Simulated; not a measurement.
# Amorphous SiO: valence band and core levels, part 2 of 3

How wide do site differences make the core lines of amorphous SiO?

DFT, LDA, plane-wave PAW, scalar-relativistic; PAW set soft_1.

So far. Step 5 (Dynamics at 300 K): Beyond half the shortest lattice vector, 4.0 Å, g(r) counts periodic images.

**7. Valence states**

The base run gives the projected DOS, from which the spectra are built.

input.yaml

```yaml
crystal:
  lattice:
    - [7.9933902033, 0.0, 0.0]
    - [0.0, 7.9933902033, 0.0]
    - [0.0, 0.0, 7.9933902033]
  atoms:
    - { symbol: Si, position: [0.0931144354, 1.0199517214, 0.8775091358] }
    - { symbol: Si, position: [0.6351969338, 0.1384688357, 0.4787834596] }
    - { symbol: Si, position: [0.6022791425, 0.3087985798, 0.7116192302] }
    - { symbol: Si, position: [-0.0097790304, 0.7265737396, -0.3038008141] }
    - { symbol: Si, position: [0.6223845534, 0.6978701306, 0.7070141579] }
    - { symbol: Si, position: [0.9816297923, 0.333745865, -0.3609612094] }
    - { symbol: Si, position: [1.1216792586, 1.0594576109, 0.1664880721] }
    - { symbol: Si, position: [1.2191203832, 0.2519993666, 0.364242443] }
[... 18 atom lines left out ...]
    - { symbol: O, position: [0.8065497401, 0.7061995393, 0.6137626845] }
    - { symbol: O, position: [0.7629691024, 0.8152698563, 0.194583252] }
    - { symbol: O, position: [0.5717638104, 0.5040276255, 0.6660957029] }
    - { symbol: O, position: [0.9465454426, 0.8921226272, -0.1801870556] }
kpoints:
  mp_grid: { grid: [2, 2, 2] }
scf:
  occupations: { method: fermi_dirac, width: 0.03 }
  n_extra_bands: 25
hamiltonian:
  xc: lda
  pseudopotentials: { kind: paw, paw: { folder: soft_1 }, xc_functional: pbe }
output:
  forces: true
  stress: true
  dos:
    projected:
      site_lists:
        Si: [0, 1, 2, 3, 4, 5, 6, 7, 8, 9, 10, 11, 12, 13, 14]
        O: [15, 16, 17, 18, 19, 20, 21, 22, 23, 24, 25, 26, 27, 28, 29]
    de: 0.05
    e_range: [-30, 12]
    method: { smearing: { sigma: 0.15, scheme: gaussian } }
  write_density: true
  write_potential: true
  elf: true
  volumetric_format: npy
```

Launch:

```
dft run input.yaml --threads 8 --pin off --max-ram 23552MiB --backend cpu --events-out ev --progress --plain --runs-dir out
```

Run time: 6.4 s. Hardware: 8 threads of Intel Xeon 6975P-C (Granite Rapids), shared host; peak memory 2 GiB.

Numbers from this step:

* Fermi energy: 4.486 eV
* pressure: 0.1180 GPa
* gap on the k-mesh: 0.9293 eV
* zero of energy: valence-band maximum
* share of occupied states in no projected shell: 0.0137 of the occupied states in the window

The DOS has structure finer than the step of the table below, so its rows give means over 1 eV, whole bins alone (the curve runs from -24.0 to 5.54 eV). Peaks (eV: height): total -20.1: 21.1, -5.7: 18.4, -5.2: 20.6, -4.4: 25.8; O 2p -7.5: 10.0, -5.2: 16.6, -4.4: 21.7, -3.4: 12.0; Si 3p 2.1: 5.30, 2.6: 5.63, 3.3: 5.95, 5.1: 7.28; Si 3s -21.1: 2.59, -11.4: 2.45, -10.8: 3.80, -8.9: 1.89; O 2s -22.0: 4.44, -21.6: 4.47, -21.0: 10.7, -20.1: 16.2.

DOS against E, zero at the valence-band maximum; means over each step; values in states/eV/cell:

```csv
E (eV),total,O 2p,Si 3p,Si 3s,O 2s
-23,3.4e-5,0,0,6.2e-6,2.2e-5
-22,3.23,0.0514,0.398,0.653,2.09
-21,11.4,0.202,1.56,1.72,7.82
-20,14.6,0.181,2.60,0.557,11.2
-19,0.722,0.00678,0.125,0.0114,0.574
-18,0,0,0,0,0
-17,0,0,0,0,0
-16,0,0,0,0,0
-15,0,0,0,0,0
-14,0,0,0,0,0
-13,0,0,0,0,0
-12,0.414,0.220,0.0194,0.162,0.00703
-11,7.72,4.06,0.567,2.79,0.223
-10,6.87,3.44,0.958,2.12,0.272
-9,8.17,4.70,1.58,1.55,0.246
-8,10.7,7.19,2.37,0.803,0.174
-7,9.76,5.82,2.84,0.730,0.259
-6,14.5,10.3,2.79,0.695,0.447
-5,18.1,14.7,2.01,0.670,0.394
-4,19.5,15.7,2.20,0.980,0.269
-3,10.1,6.35,2.24,1.22,0.118
-2,6.90,1.75,3.60,1.25,0.0938
-1,4.67,1.11,2.75,0.609,0.0413
0,2.61,0.431,1.65,0.395,0.0296
1,3.24,0.384,2.28,0.262,0.107
2,6.90,0.709,4.24,0.783,0.405
3,9.34,0.828,5.31,1.18,0.577
4,10.5,0.849,5.54,1.47,0.609
5,11.6,0.933,5.60,1.44,0.583
```

Sums over each group's atoms; a table of it gives point samples, which can step over narrow peaks. Table of DOS of the group by E, zero at the valence-band maximum; values in states/eV:

```csv
E (eV),O: O 2p,Si: Si 3p,Si: Si 3s,O: O 2s
-23,0,0,0,0
-22,0.0674,0.661,0.860,3.11
-21,0.248,1.84,2.27,9.49
-20,0.216,3.37,0.516,14.1
-19,0,3.6e-4,3.3e-5,0.00167
-18,0,0,0,0
-17,0,0,0,0
-16,0,0,0,0
-15,0,0,0,0
-14,0,0,0,0
-13,0,0,0,0
-12,0.00114,9.9e-5,8.8e-4,2.6e-5
-11,3.91,0.545,2.79,0.211
-10,2.74,0.948,1.99,0.242
-9,4.45,1.49,1.52,0.237
-8,7.52,2.43,0.835,0.160
-7,4.32,2.44,0.669,0.239
-6,11.2,3.17,0.770,0.472
-5,14.8,1.96,0.655,0.409
-4,15.8,2.24,1.03,0.271
-3,6.17,2.58,1.22,0.111
-2,2.11,4.53,1.38,0.109
-1,1.07,2.96,0.673,0.0379
0,0.427,2.07,0.574,0.0410
1,0.553,3.39,0.276,0.124
2,0.809,4.57,0.875,0.471
3,0.798,4.97,1.07,0.545
4,0.804,5.51,1.31,0.622
5,1.05,6.43,1.52,0.653
```

Simulated valence spectra by photon energy, shown to 13 eV, since a deeper line would dwarf them at some energies; the 100 % can be that line's tail at the edge; this run's widths, added to any smearing of the DOS itself: Gaussian 0.2 eV, Lorentzian 0.2 eV. The intensity by binding energy, zero at the valence-band maximum; values in % of the maximum within 13 eV:

```csv
binding energy (eV),21.2 eV,60 eV,1486.7 eV,5414.7 eV
-1,0.497,0.559,1.29,1.01
0,3.51,4.75,20.4,17.1
1,7.55,9.29,29.4,23.4
2,13.4,16.1,52.3,44.0
3,35.2,36.6,54.5,42.2
4,81.9,82.3,73.3,44.7
5,77.9,78.4,69.1,39.7
6,58.7,60.4,68.5,42.8
7,28.7,30.3,45.9,32.2
8,39.7,40.9,50.2,34.7
9,25.4,27.1,59.8,52.7
10,17.7,19.7,67.6,66.0
11,19.4,23.3,80.2,81.3
12,-,1.80,5.78,5.65
```

Maxima picked by a test of local sharpness, so broad peaks and shoulders can be missing; peaks within 0.45 eV of a curve's cut are left out. Valence peaks, by row, the first 40 of 44 rows:

```csv
photon energy (eV),binding energy (eV),height (% of the maximum within 13 eV),main shell,its share (%)
21.2,10.68,26.93,O 2p,95.5
21.2,8.733,30.01,O 2p,96.55
21.2,7.533,46.91,O 2p,97.55
21.2,6.783,34.56,O 2p,96.55
21.2,5.083,78.87,O 2p,98.94
21.2,4.383,100,O 2p,99.11
21.2,2.033,13.54,O 2p,88.53
60,21.98,9.299,O 2s,82.57
60,20.03,36.13,O 2s,89.26
60,10.68,29.9,O 2p,85.15
60,8.733,31.85,O 2p,88.82
60,7.533,48.38,O 2p,92.27
60,6.783,36.7,O 2p,88.69
60,5.083,79.55,O 2p,95.67
60,4.383,100,O 2p,96.65
60,2.033,16.24,O 2p,71.97
1487,21.98,142,O 2s,85.19
1487,20.88,415.1,O 2s,88.17
1487,20.03,531.8,O 2s,95.56
1487,10.68,100,Si 3s,74.18
1487,9.383,62.68,Si 3s,62.37
1487,8.833,64.32,Si 3s,57.45
1487,7.533,55.27,Si 3s,32.22
1487,6.783,58.7,Si 3s,37.12
1487,5.683,74.62,O 2p,34.38
1487,5.183,73.86,O 2p,40.14
1487,4.333,79.11,O 2p,48.46
1487,3.383,64.42,Si 3s,43.99
1487,2.033,52.54,Si 3s,58.15
1487,0.1828,28.02,Si 3s,55.97
5415,21.98,116.2,O 2s,80.32
5415,20.93,334.5,O 2s,83.8
5415,20.03,411.1,O 2s,95.32
5415,10.68,100,Si 3s,87.13
5415,8.833,55.48,Si 3s,78.22
5415,7.883,35.06,Si 3s,66.87
5415,7.533,34.93,Si 3s,59.87
5415,6.783,42,Si 3s,60.93
5415,5.683,46.05,Si 3s,46.32
5415,5.233,44.29,Si 3s,49.32
```

The intensity has structure finer than the step of the table below, so its rows give means over 1 eV, whole bins alone (the curve runs from -24.0 to 1.44 eV). Peaks (eV: height): Si K-beta -20.1: 65.6, -7.5: 79.5, -1.9: 99.9; Si K-beta, E along x -20.2: 82.1, -7.7: 75.5, -1.9: 95.4; Si K-beta, E along y -20.1: 63.0, -6.8: 91.2, -1.9: 117; Si K-beta, E along z -20.1: 52.9, -5.9: 87.9, -2.0: 87.6, -0.3: 102; Si L2,3 -21.0: 61.9, -10.8: 99.5, -2.9: 36.5, -1.7: 40.0.

Shapes are the site's partial DOS without matrix elements, which overweights lines from ligand s bands. Table of intensity by emission energy less the core level's binding energy, zero at the valence-band maximum; means over each step; 7 of 9 lines; values in % of the unpolarised maximum:

```csv
emission energy less the core level's binding energy (eV),Si K-beta,"Si K-beta, E along x","Si K-beta, E along y","Si K-beta, E along z","Si L2,3",O K,"O K, E along x"
-23,2.78,3.01,2.44,2.90,0.117,0.0561,0.0589
-22,13.9,15.0,12.2,14.6,18.4,0.336,0.378
-21,40.9,45.7,40.1,37.0,48.1,1.07,1.15
-20,57.1,67.7,54.8,48.7,16.2,0.968,1.06
-19,12.9,12.8,13.7,12.2,0.523,0.158,0.161
-18,2.63,2.82,2.64,2.43,0.0345,0.0913,0.0939
-17,1.46,1.55,1.44,1.38,0.0254,0.104,0.107
-16,1.15,1.19,1.13,1.12,0.0250,0.129,0.133
-15,1.13,1.14,1.11,1.13,0.0302,0.170,0.175
-14,1.30,1.29,1.28,1.34,0.0444,0.244,0.252
-13,1.81,1.79,1.76,1.90,0.0874,0.418,0.431
-12,4.21,4.23,3.95,4.45,6.41,2.70,2.52
-11,16.7,16.5,15.4,18.2,76.3,20.0,21.0
-10,28.9,26.8,27.0,32.8,60.9,19.4,21.8
-9,44.0,46.9,38.1,47.0,43.3,25.3,26.7
-8,65.6,66.5,66.8,63.4,23.3,37.8,45.2
-7,76.1,67.1,85.8,75.5,20.4,33.0,35.9
-6,75.7,66.7,78.0,82.6,20.1,54.6,51.5
-5,62.2,59.0,62.5,65.1,19.3,78.5,71.7
-4,63.1,60.5,64.5,64.4,27.8,80.5,76.7
-3,66.2,63.0,63.4,72.3,33.7,34.3,31.5
-2,89.8,86.0,102,81.4,35.1,10.7,10.7
-1,77.0,72.1,79.8,79.2,18.1,6.61,6.18
0,44.6,29.8,32.2,71.7,11.0,2.79,2.00
```

Sums over each group's atoms; left-over states aren't shared out by site. Site centres, by row:

```csv
group,element,shell,occupied states,centre of occupied part (eV),centre up to the window's top (eV)
Si,Si,3s,16.92,-9.419,-6.316
Si,Si,3p,30.26,-7.173,-2.519
O,O,2s,24.25,-19.03,-17.02
O,O,2p,76.25,-5.949,-5.502
```

Shapes are the site's partial DOS without matrix elements, which overweights lines from ligand s bands. Emission peaks, by row, the first 40 of 62 rows:

```csv
line,energy (eV),height (%)
Si K-beta,-20.08,65.75
Si K-beta,-7.483,79.69
Si K-beta,-6.783,78.18
Si K-beta,-5.933,78.79
Si K-beta,-3.033,67.75
Si K-beta,-1.883,100
"Si K-beta, E along x",-20.13,82.2
"Si K-beta, E along x",-8.633,57.02
"Si K-beta, E along x",-7.633,75.63
"Si K-beta, E along x",-6.833,67.74
"Si K-beta, E along x",-5.983,69.16
"Si K-beta, E along x",-3.183,64.62
"Si K-beta, E along x",-1.833,95.37
"Si K-beta, E along y",-20.03,63.22
"Si K-beta, E along y",-7.483,85.5
"Si K-beta, E along y",-6.783,91.36
"Si K-beta, E along y",-5.983,79.55
"Si K-beta, E along y",-4.283,64.7
"Si K-beta, E along y",-3.433,65.54
"Si K-beta, E along y",-1.883,117.4
"Si K-beta, E along z",-20.03,52.99
"Si K-beta, E along z",-8.733,52.95
"Si K-beta, E along z",-7.433,79.73
"Si K-beta, E along z",-6.733,75.63
"Si K-beta, E along z",-5.883,88.04
"Si K-beta, E along z",-2.933,76.44
"Si K-beta, E along z",-1.933,87.64
"Si K-beta, E along z",-0.2828,102.7
"Si L2,3",-20.98,62.81
"Si L2,3",-10.73,100
"Si L2,3",-9.383,47.61
"Si L2,3",-8.833,47.38
"Si L2,3",-3.333,35.68
"Si L2,3",-2.833,36.59
"Si L2,3",-2.033,39.27
"Si L2,3",-1.633,40.05
O K,-10.68,26.3
O K,-8.683,28.92
O K,-7.583,46.1
O K,-6.733,32.56
```

Broadened DOS, unweighted empty DOS against E, zero at the valence-band maximum; read off at these points:

```csv
E (eV),"broadened DOS, unweighted empty DOS (states/eV/cell)"
-0.96,0
-0.76,0
-0.66,0
-0.46,0
-0.36,0
-0.16,2.6e-5
0.04,9.3e-4
0.14,0.00434
0.34,0.0578
0.44,0.166
0.64,0.858
0.84,2.45
0.94,3.38
1.14,4.62
1.24,4.85
1.44,5.10
1.64,5.67
1.74,6.10
1.94,7.03
2.04,7.39
2.24,7.73
2.34,7.82
2.54,8.21
2.74,8.65
2.84,8.79
3.04,9.21
3.14,9.55
3.34,10.1
3.54,10.3
3.64,10.3
3.84,10.3
3.94,10.4
4.14,10.5
4.34,10.8
4.44,10.9
4.64,11.1
4.74,11.3
4.94,12.1
```

ELF in the bc plane at fractional x = 0.646, with atoms of Si and O within 0.2 Å of it. It is the smooth field of the valence electrons, not physical close to the nuclei.

Values, 12 rows by 16 columns, each cell a mean:
```
0.22 0.20 0.34 0.73 0.77 0.68 0.33 0.03 0.17 0.67 0.73 0.65 0.77 0.36 0.03 0.10
0.03 0.06 0.39 0.73 0.78 0.79 0.40 0.06 0.10 0.53 0.76 0.70 0.72 0.33 0.04 0.02
0.02 0.04 0.19 0.47 0.62 0.49 0.27 0.37 0.35 0.26 0.40 0.50 0.39 0.30 0.16 0.04
0.14 0.26 0.51 0.63 0.46 0.24 0.52 0.76 0.78 0.69 0.21 0.22 0.36 0.59 0.40 0.16
0.50 0.65 0.85 0.96 0.92 0.56 0.40 0.68 0.75 0.53 0.19 0.24 0.38 0.43 0.30 0.30
0.65 0.47 0.51 0.73 0.79 0.45 0.12 0.22 0.32 0.13 0.07 0.11 0.15 0.20 0.28 0.47
0.45 0.30 0.31 0.54 0.77 0.61 0.22 0.04 0.02 0.02 0.01 0.02 0.07 0.16 0.26 0.35
0.22 0.28 0.42 0.75 0.90 0.80 0.37 0.30 0.45 0.40 0.12 0.02 0.04 0.05 0.07 0.11
0.07 0.10 0.19 0.48 0.68 0.39 0.44 0.74 0.73 0.80 0.45 0.12 0.30 0.34 0.17 0.06
0.15 0.27 0.40 0.76 0.90 0.60 0.45 0.76 0.53 0.77 0.55 0.22 0.60 0.62 0.34 0.09
0.22 0.34 0.31 0.65 0.88 0.67 0.20 0.46 0.66 0.63 0.26 0.19 0.35 0.41 0.15 0.07
0.33 0.35 0.20 0.31 0.45 0.30 0.07 0.05 0.13 0.31 0.57 0.60 0.40 0.15 0.04 0.13
```
Columns run along b (8.0 Å), rows up along c (8.0 Å). Atoms in or near the plane, at fractional coordinates: Si at (0.14, 0.48), Si at (0.70, 0.71), Si at (0.69, 0.11), Si at (0.17, 0.06), O at (0.52, 0.22), O at (0.69, 0.91).

Valence density in the bc plane at fractional x = 0.646, with atoms of Si and O within 0.2 Å of it. It is the smooth field of the valence electrons, not physical close to the nuclei.

Ten steps, logarithmic in the rise over the least value, from '0' (0.0 e/Å³) to '9' (7.2 e/Å³), each cell a mean:
```
2233455420002578742001
1123577631013699852000
0013578641012589752000
0012467542112467642000
0001355433223344432100
0001333334454432232100
0012333235666432332110
1123444334666433332211
2234444333454333332111
2334443222232212222112
3322343211110001111112
3322333210000000001112
2333343211000000000112
2233333322111100000011
1222333333444210011101
1112233334687531122111
1112333335899743333211
1223344335799743444321
2233444333577542344311
2333344322344432333211
3332233211112334332111
3332344210012456532111
```
Columns run along b (8.0 Å), rows up along c (8.0 Å). Atoms in or near the plane, at fractional coordinates: Si at (0.14, 0.48), Si at (0.70, 0.71), Si at (0.69, 0.11), Si at (0.17, 0.06), O at (0.52, 0.22), O at (0.69, 0.91).

Electrostatic potential energy in the bc plane at fractional x = 0.646, with atoms of Si and O within 0.2 Å of it. With pseudopotentials it is smooth inside the atoms' cores, unlike the true potential.

Ten even steps from '_' (-35 eV) to '@' (9 eV), each cell a mean:
```
@@%%**----++**%%@@@@@@@@@@##::__--%%@@@@@@@@
@@@@%%%%**::::**@@@@@@@@@@**____..##@@@@@@@@
@@@@@@@@##::..++%%@@@@@@@@##..__::%%@@@@@@@@
@@@@@@@@%%++--++##%%@@@@@@%%++--++%%@@@@@@@@
@@@@@@@@%%++::::==##@@@@%%##--..::**%%@@@@@@
@@@@@@%%##::____..**%%%%##==__::__--##@@@@@@
@@@@@@%%##::____..****==**==__==..::##@@@@@@
@@@@@@%%##++....==##**==****..__..++%%@@@@@@
@@%%##**####****##%%%%%%%%%%**++**##%%@@@@@@
%%++::..--##%%%%@@@@@@@@@@@@%%%%%%@@@@@@@@@@
##::..--__==%%@@@@@@@@@@@@@@@@@@@@@@@@@@@@@@
##..::++..==%%@@@@@@@@@@@@@@@@@@@@@@@@@@@@@@
%%==..__..**%%@@@@@@@@@@@@@@@@@@@@@@@@@@@@@@
%%##++==**%%%%%%%%%%@@@@@@@@@@@@@@@@@@@@@@@@
@@%%%%%%%%%%##++**##%%%%@@@@@@@@@@@@@@@@@@@@
@@@@@@@@%%%%++----**++::--%%@@@@@@@@@@@@@@@@
@@@@@@%%%%%%++--==++..____==######%%@@@@@@@@
@@%%%%########****##::____----..--**%%@@@@@@
@@%%++::::++##%%%%%%##--==--__::__==##@@@@@@
%%**::..::..**%%@@@@@@%%##::..==..--##@@@@@@
%%**..==++__++%%@@@@@@@@%%==__..__++%%@@@@@@
%%**::__....**%%@@@@@@@@%%##++--++##@@@@@@@@
```
Columns run along b (8.0 Å; values clipped at the 3rd and 97th percentile), rows up along c (8.0 Å). Atoms in or near the plane, at fractional coordinates: Si at (0.14, 0.48), Si at (0.70, 0.71), Si at (0.69, 0.11), Si at (0.17, 0.06), O at (0.52, 0.22), O at (0.69, 0.91).

Recipe: projected DOS times atomic cross section and asymmetry factor (unpolarised light, 90° from the beam), occupied states only, Fermi edge at 300 K, a Lorentzian width of 0.2 eV growing by 0 eV per eV of binding energy, and a resolution of 0.2 eV. Curves are cut 10 eV under the photon energy, above any shell that the free atom's threshold puts out of reach, or at the lower edge of the window: 11.2 eV at 21.2 eV, 24 eV at 60 eV, 24 eV at 1486.7 eV and 24 eV at 5414.7 eV. Matrix elements of the solid and inelastic losses aren't modelled, nor non-dipole terms, which matter above 3 keV.

How the area divides among the shells (%):

```csv
shell,21.2 eV,60 eV,1486.7 eV,5414.7 eV
O 2s,0.0,12.7,60.5,59.3
O 2p,97.2,79.5,9.6,2.4
Si 3s,1.0,3.2,24.0,35.9
Si 3p,1.8,4.6,5.9,2.4
```

Cross sections used, in Mb an electron:

```csv
shell,21.2 eV,60 eV,1486.7 eV,5414.7 eV
O 2s,-,0.41,9.4e-4,2.4e-5
O 2p,2.7,0.89,6.3e-5,4.6e-7
Si 3s,0.13,0.15,5.3e-4,2.1e-5
Si 3p,0.15,0.13,8.8e-5,1.1e-6
```

The largest force component on a free atom is 0.043 eV/Å, a little over the usual target of 0.03 eV/Å.

**8. Z+1 stand-in on atom 1**

System of this step: Si14PO15. The cell holds 30 atoms: 1 P, 14 Si and 15 O. Its edges and angles: a = 7.993 Å, b = 7.993 Å, c = 7.993 Å, α = 90.0°, β = 90.0°, γ = 90.0°.

An atom with a screened core hole acts much like the next element, so total energies with that element on different sites give core-level shifts.

Edit input.yaml of step 7 so:

```diff
@@ -6,3 +6,3 @@
   atoms:
-    - { symbol: Si, position: [0.0931144354, 1.0199517214, 0.8775091358] }
+    - { symbol: P, position: [0.0931144354, 1.0199517214, 0.8775091358] }
     - { symbol: Si, position: [0.6351969338, 0.1384688357, 0.4787834596] }
@@ -47,13 +47 @@
   stress: true
-  dos:
-    projected:
-      site_lists:
-        Si: [0, 1, 2, 3, 4, 5, 6, 7, 8, 9, 10, 11, 12, 13, 14]
-        O: [15, 16, 17, 18, 19, 20, 21, 22, 23, 24, 25, 26, 27, 28, 29]
-    de: 0.05
-    e_range: [-30, 12]
-    method: { smearing: { sigma: 0.15, scheme: gaussian } }
-  write_density: true
-  write_potential: true
-  elf: true
-  volumetric_format: npy
```

It took 6.2 s on 8 threads; peak memory 2 GiB; 43 s of CPU time.

This run has no spin polarisation although its electron count is odd.

Numbers from this step:

```yaml
free_energy: -17585.7223 eV
energy_at_zero_smearing: -17585.7063 eV
smearing_term_ts: 0.03196 eV
fermi_energy: 4.986 eV
pressure: 0.1199 GPa
```

The largest force, 2.18 eV/Å, shows that the atoms would still move at this level, mesh and basis.

**9. Z+1 stand-in on atom 2**

System of this step: Si14PO15. The cell holds 30 atoms: 14 Si, 1 P and 15 O. Cell: a = 7.993 Å, b = 7.993 Å, c = 7.993 Å, α = 90.0°, β = 90.0°, γ = 90.0°.

The same swap on atom 2.

Edit input.yaml of step 8 so:

```diff
@@ -6,4 +6,4 @@
   atoms:
-    - { symbol: P, position: [0.0931144354, 1.0199517214, 0.8775091358] }
-    - { symbol: Si, position: [0.6351969338, 0.1384688357, 0.4787834596] }
+    - { symbol: Si, position: [0.0931144354, 1.0199517214, 0.8775091358] }
+    - { symbol: P, position: [0.6351969338, 0.1384688357, 0.4787834596] }
     - { symbol: Si, position: [0.6022791425, 0.3087985798, 0.7116192302] }
```

Elapsed: 5.6 s, on 8 threads; peak memory 2 GiB; 38 s of CPU time.

This step gave:

```
free energy             : -17587.6377 eV
energy at zero smearing : -17587.6239 eV
smearing term TS        : 0.02773 eV
Fermi energy            : 4.996 eV
pressure                : -0.5612 GPa
```

The run ends at a pressure of -0.56 GPa, with forces up to 1.2 eV/Å.

(Part 2 of 3 ends here.)

[Logs are printed without paths, hosts, clocks, repeated set-up lines and the standing remarks that a program may print on its own settings, such as how far it seeks lower states.]

[Hosts, paths, dates, database ids (printed as entryN), source tags and the programs' standing remarks are cut or masked in the printed files.]

[Maps of the electrostatic potential energy from the program leave out the sawtooth potential of an applied field or a dipole correction, so their vacuum need not be flat; work functions include it.]
